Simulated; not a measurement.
**1T-HfS2 monolayer in a perpendicular field**

The cell holds 3 atoms: 2 S and 1 Hf. Its edges and angles: a = 3.618 Å, b = 3.618 Å, c = 20.911 Å, α = 90.0°, β = 90.0°, γ = 120.0°. Vacuum lies along c.

```xyz
3
Lattice="3.6178 0.0000 0.0000 -1.8089 3.1331 0.0000 0.0000 0.0000 20.9111" Properties=species:S:1:pos:R:3
S     1.8089    1.0444    9.0000
Hf    0.0000    0.0000   10.4556
S     0.0000    2.0887   11.9111
```

```yaml
method: plane-wave DFT, PBE-D3(BJ), built-in PAW (and 1 further level or step)
program: unnamed code
settings_of_one_run: cutoff 420 eV, 18×18×1 k-mesh, smearing width 0.02585 eV, 1 layers, stack 1T-HfS2 monolayer
cost: 4 runs, 70 s in all on 2 threads of Intel Xeon Platinum 8488C (Sapphire Rapids), shared host (the runs of this entry)
notes: The program’s warnings: xc potential rough in thin density. Semilocal functionals give gaps that are too small, and excitons are not included. Spin-orbit coupling is left out, which matters for the bands of elements this heavy.
gap_without_field: 1.21 eV
ionisation_energy_upper_face: 6.34 eV
electron_affinity_upper_face: 5.13 eV
equivalent_conductor_thickness_atoms_held: 4.71 Å
```

The induced dipole equals that of a perfect conductor 4.71 Å thick, while the outer atoms lie 2.91 Å apart; an out-of-plane ε follows only once a thickness t is chosen, by 1 − 1/ε = 4.71 Å / t. The gap stays within 0.01 eV of 1.21 eV over the fields run, up to 0.1 V/Å in size.

[Logs are printed without paths, hosts, clocks, repeated set-up lines and the standing remarks that a program may print on its own settings, such as how far it seeks lower states.]

[Hosts, paths, dates, database ids (printed as entryN), source tags and the programs' standing remarks are cut or masked in the printed files.]

[Maps of the electrostatic potential energy from the program leave out the sawtooth potential of an applied field or a dipole correction, so their vacuum need not be flat; planar profiles and work functions include it.]
